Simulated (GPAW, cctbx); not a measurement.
# Fe6Bi2P: deformation density and structure factors from DFT

Aim: compute the bonding part of the density of Fe6Bi2P, find which reflections carry it, and see how it biases an ordinary refinement.

The start was made by putting kin elements into a known structure type; the compound need not exist, or be stable, in this form. All numbers below are calculated.

**1. Find the equilibrium geometry**

The density hangs on the geometry, so cell and atoms are relaxed first, with the symmetry held. The cutoff is set higher than for the density because stress converges slowly with plane waves.

Settings: GPAW 26.7.0, PBE, 570 eV, 5×4×4 k-points (along the axes of the calculation cell), Fermi–Dirac width 0.1 eV, spin-polarised, BFGS to 0.03 eV/Å.

```text
cell
1.0
     0.000000000    0.000000000    3.817000000
     6.407000000    0.000000000    0.000000000
    -3.203500000    5.548624762    0.000000000
Bi Fe P
2 6 1
Direct
0.000000000 0.333333333 0.666666667
0.000000000 0.666666667 0.333333333
0.000000000 0.258300000 0.000000000
0.000000000 0.741700000 0.741700000
0.000000000 0.000000000 0.258300000
0.500000000 0.000000000 0.599300015
0.500000000 0.400699985 0.400699985
0.500000000 0.599300015 0.000000000
0.500000000 0.000000000 0.000000000
```

```console
$ OMP_NUM_THREADS=1 mpirun -n 4 gpaw python run.py > gpaw.log
```

```text
BFGS:    0      -63.976854        3.766905
BFGS:    1      -64.599961        3.194497
BFGS:    2      -65.793040        1.229203
BFGS:    3      -66.009369        1.080378
...
BFGS:   22      -66.851251        0.314235
BFGS:   23      -66.863485        0.092609
BFGS:   24      -66.864800        0.005265
cell  3.3124 6.9521 6.9521  120.00 90.00 90.00
volume 138.646 A^3, largest force 0.001 eV/A, largest stress 0.05 GPa
```

The cell moved far, while the k-mesh and basis were chosen for the start, so the final shape may be somewhat biased.

After 24 steps the volume has changed by +2.2 % and the energy by -2.888 eV; the largest stress left is 0.05 GPa. It took 9.2 min on 4 cores of AMD EPYC 9B45 (Zen 5) (shared host), peak memory 1.7 GiB.

Relaxed structure: P-62m (no. 189), a = 6.9521 Å, b = 6.9521 Å, c = 3.3124 Å, α = 90.00°, β = 90.00°, γ = 120.00°.

| atom | mult. | x | y | z |
| --- | --- | --- | --- | --- |
| Bi1 | 2 | 1/3 | 2/3 | 0 |
| Fe1 | 3 | 0.2292 | 0 | 0 |
| Fe2 | 3 | 0 | 0.6679 | 1/2 |
| P1 | 1 | 0 | 0 | 1/2 |

**2. Density and charge transfer**

X-rays see the whole electron density, so the PAW density is rebuilt with its core regions. Subtracting spherical free atoms from the same code cancels the cores and leaves the deformation density Δρ, the part due to bonding.

Settings: PBE, 450 eV, 7×4×4 k-points (along the axes of the calculation cell), Fermi–Dirac width 0.1 eV, spin-polarised; primitive cell of 9 atoms.

```console
$ OMP_NUM_THREADS=1 mpirun -n 4 gpaw python run.py > gpaw.log
```

```text
|iter:   1|       0s |  -67.900056 | +0.49 |       | +18.0284|
|iter:   2|       2s |  -67.026704 | -1.02 | -0.89 | +17.7955|
|iter:   3|       3s |  -66.809721 | -1.34 | -0.98 | +17.1838|
...
|iter:  13|      18s |  -66.463717c| -6.01 | -3.48 | +12.8782|
|iter:  14|      19s |  -66.463655c| -6.58 | -3.78 | +12.8804|
|iter:  15|      21s |  -66.463643c| -7.44c| -4.22c| +12.8804|
```

```text
grid (36, 70, 70)  electrons 337.000  moved by bonding 1.389 e
deformation density beyond 0.5 A of the nuclei: max 0.223, min -0.156 e/A^3
atom        x       y       z   Voronoi charge  moment
Bi1    0.0000  0.3333  0.6667      0.177      -0.03
Bi2    0.0000  0.6667  0.3333      0.177      -0.03
Fe3    0.0000  0.2292  0.0000     -0.061       2.01
Fe4    0.0000  0.7708  0.7708     -0.061       2.01
Fe5    0.0000  0.0000  0.2292     -0.061       2.01
Fe6    0.5000  0.0000  0.6679     -0.051       2.29
Fe7    0.5000  0.3321  0.3321     -0.051       2.29
Fe8    0.5000  0.6679  0.0000     -0.051       2.29
P 9    0.5000  0.0000  0.0000     -0.017      -0.08
mean inner potential of superposed free atoms 25.309 V
total magnetic moment 12.880 muB
```

Deformation density in a plane through the shortest contact of the Fe atom at the origin, in 0.01 e/Å³ (clipped at ±99); x from -1.6 to 3.9 Å, y from 2.4 down to -2.4 Å:

```text
  5   4  -2   .   .   .  -4   3   3   1   1   1   0  -3  -4  -1
 -1   3  -2  -9   .   .  -4   2   1   0   0   1   0  -2 -10   .
 -4   0  -1  -4  -4  -3  -1   0   0   0   1   2   1   0   .   .
 -2  -1   0   2   4   3   0  -1  -1   1   3   3   3   0  -5  -3
 -1  -2  -3  -2   3   3  -1  -1   0   0  -2  -1   3   3   1   0
 -1  -3  -5 -10   .  19   2   2   2  -5  -8   .  -5   3   3   2
 -1  -3  -2  15   .   .   8   5   3  -7   .   .  -7   0   3   2
 -1  -1  -1   9   . -16  -7   1   1  -6  -8   .  -7   0   2   0
  0   0  -1  -1   1  -4  -5  -2   0  -1  -1  -1   0   0   0  -1
 -1   0   0  -1  -2  -3  -2  -1  -1   0   3   5   2  -1  -1   0
 -1  -1   0   0  -1  -1  -1  -1  -3  -4  -2   6   1  -1   0   0
 -1  -2  -2  -1  -1  -1  -1  -2  -4  -6   .   .  14   3   3  -1
 -3  -4  -3  -4  -3  -2  -1  -1  -2   5   .   .   .   3   4  -2
```

Atoms in or within 0.15 Å of the plane: Fe (2.4, -2.3), Fe (0.0, 0.0), P (2.3, 0.0), P (-0.1, 2.3) Å. Dots mark points within about 0.45 Å of a nucleus; large values next to them are atomic features.

Fe gains most (-0.06 e) and Bi loses most (+0.18 e), in averages over each element's sites, which isn't the order of electronegativity: valence and coordination count too, and Voronoi cells cut space at the midplane whatever the atoms' sizes. Such charges fall far short of formal ones, since overlapping free atoms already put density on their neighbours. Along the shortest contact from the Fe atom at the map's origin, Fe–P at 2.30 Å, Δρ is +0.04 e/Å³ at the midpoint; the highest value on the line, +0.09, lies at the edge of the range, 0.5 Å from Fe, and is an atomic rather than a bond feature: little piles up between the atoms. At the midpoints of other shortest contacts it is +0.03 (Fe–Fe, 2.63 Å), +0.02 (Bi–Fe, 2.75 Å) and -0.01 (Bi–Bi, 3.31 Å) e/Å³. Point values carry grid noise of about 0.01 e/Å³. The cell's moment is 12.88 μB; the largest inside an atomic sphere is 2.29 μB. The run needed 15 iterations, 29 s.

**3. Structure factors**

The Fourier components of Δρ, added to those of the free atoms, give the static X-ray structure factors; the Mott–Bethe relation turns them into the Fourier components V of the potential that fast electrons feel.

```text
static structure factors of the conventional cell: F in electrons, V (Mott-Bethe) in volts
   h  k  l      d  |F| table  |F| free   |F| DFT   change   |V| free  |V| DFT  change %
   1  0  0  6.0207    35.131    35.036    34.653   -0.383     0.170    0.289     70.5
   1  1  0  3.4761   114.555   114.502   114.201   -0.301     4.520    4.626      2.3
   0  0  1  3.3124   136.965   136.863   136.871    0.008     5.128    5.125     -0.1
   2  0  0  3.0103    82.190    82.094    82.315    0.221     3.241    3.174     -2.0
   1  0  1  2.9022    57.292    57.339    57.228   -0.111     2.292    2.323      1.3
   1  1  1  2.3980   167.917   167.592   167.719    0.127     7.339    7.306     -0.5
   2  1  0  2.2756    92.265    92.024    92.009   -0.015     3.888    3.892      0.1
   2  0  1  2.2278    95.449    95.353    95.292   -0.061     4.301    4.311      0.2
   3  0  0  2.0069   201.405   201.044   200.786   -0.259     8.535    8.570      0.4
   2  1  1  1.8756   103.340   103.139   103.065   -0.074     4.495    4.502      0.2
   2  2  0  1.7380   110.445   110.446   110.356   -0.090     3.942    3.947      0.1
   3  0  1  1.7164    70.400    70.624    70.599   -0.025     0.832    0.835      0.3
   3  1  0  1.6698    44.156    44.186    44.273    0.087     0.908    0.900     -0.9
   0  0  2  1.6562   233.235   232.729   232.608   -0.121     9.456    9.467      0.1
```

The largest X-ray change is -0.38 e on 100, 1.1 % of |F|. For electrons V goes as (Z − F)/g², so a change of F counts against Z − F, which is small at low angle and wherever the atoms' terms cancel: |V| of 100 moves by +70.5 % (0.17 to 0.29 V) against -1.1 % in |F|. The last three rows still change by up to 0.12 e; the table stops while the angles are still low. The tabulated Hartree–Fock atoms differ from the free DFT atoms by up to 0.51 e, so the choice of reference atom matters too.

**4. The functional ladder**

The same geometry is run with other functionals, to see whether the bonding signal is larger than the spread between approximations. Free atoms are LDA for LDA and PBE otherwise; meta-GGAs and hybrids keep PBE cores. Any other changed setting is in the row's label.

```csv
run,ΔF 100 (e),ΔF 110 (e),ΔF 300 (e),q(Fe) (e),moved (e),time
PBE,-0.383,-0.301,-0.259,-0.056,1.389,29 s
LDA,-0.383,-0.317,-0.267,-0.061,1.272,38 s
SCAN,-0.350,-0.144,-0.319,-0.012,1.573,95 s
```

At the base's settings ΔF(100) spans -0.383 to -0.350 e, a spread of 9 % of the PBE value; over the three listed reflections the spread is at most 57 %, so the sign holds and the size hangs on the functional. The magnetic state differs between the runs (cell moments PBE 12.88, LDA 12.06, SCAN 16.37 μB), and that enters the spread. Times are from shared hosts.

**5. What a spherical-atom refinement makes of it**

Routine crystallography fits spherical atoms. To see the bias, intensities are simulated from tabulated atoms plus the DFT change ΔF, so that bonding alone can misfit (9082 reflections of the full sphere, merged to the counts below, to 0.4 Å, 0.5 % proportional noise plus counting noise, assumed isotropic U as listed, Δρ smeared by the mean U) and refined with cctbx over different ranges.

| range | data | R1 | GooF | U Bi1 (true 0.0023) | U Fe1 (true 0.0036) | U Fe2 (true 0.0036) | U P1 (true 0.0042) | largest shift (Å) | Δρ max, min (e/Å³) |
| --- | --- | --- | --- | --- | --- | --- | --- | --- | --- |
| all data | 888 | 0.0030 | 0.97 | 0.0023 | 0.0036 | 0.0036 | 0.0042 | 0.0001 | 0.53, -0.38 |
| low resolution, d > 0.84 | 112 | 0.0020 | 1.02 | 0.0023 | 0.0036 | 0.0036 | 0.0044 | 0.0004 | 0.15, -0.15 |
| high order, d < 0.75 | 734 | 0.0033 | 0.96 | 0.0023 | 0.0036 | 0.0036 | 0.0042 | 0.0001 | 0.42, -0.42 |
| occupancies free, d > 0.7 | 183 | 0.0021 | 0.97 | 0.0023 | 0.0036 | 0.0038 | 0.0039 | 0.0002 | 0.19, -0.18 |

With all data GooF is 0.97, so at this noise the bonding hardly shows; the top residual peak lies 0.75 Å from P and 1.83 Å from Fe. No U is off by more than 3 s.u. at low resolution. With Bi1 held at 1 and the scale free, the other occupancies refine to Fe1 1.001(0.002), Fe2 1.005(0.002) and P1 0.991(0.004), within three s.u. of full.

**6. Answer**

Bonding moves 1.39 e in the primitive cell of Fe6Bi2P and changes the structure factors of the conventional cell in the table above by at most 0.38 e (100, 1.1 %). The shortest bond, Fe–P, has Δρ = +0.04 e/Å³ at its midpoint. At the base's settings ΔF(100) spans -0.383 to -0.350 e, a spread of 9 % of the PBE value; over the three listed reflections the spread is at most 57 %, so the sign holds and the size hangs on the functional. With all data GooF is 0.97, so at this noise the bonding hardly shows. Limits: static density, frozen cores, no spin–orbit coupling; a ferromagnetic start is the only order tried, and the real ground state may be antiferromagnetic or insulating.

[Outputs are excerpts: Python notices, other lines and further rows are left out; steps that failed or that the build refused (PBEsol, TPSS) are not shown.]

[Logs are printed without paths, hosts, clocks, repeated set-up lines and the standing remarks that a program may print on its own settings, such as how far it seeks lower states.]
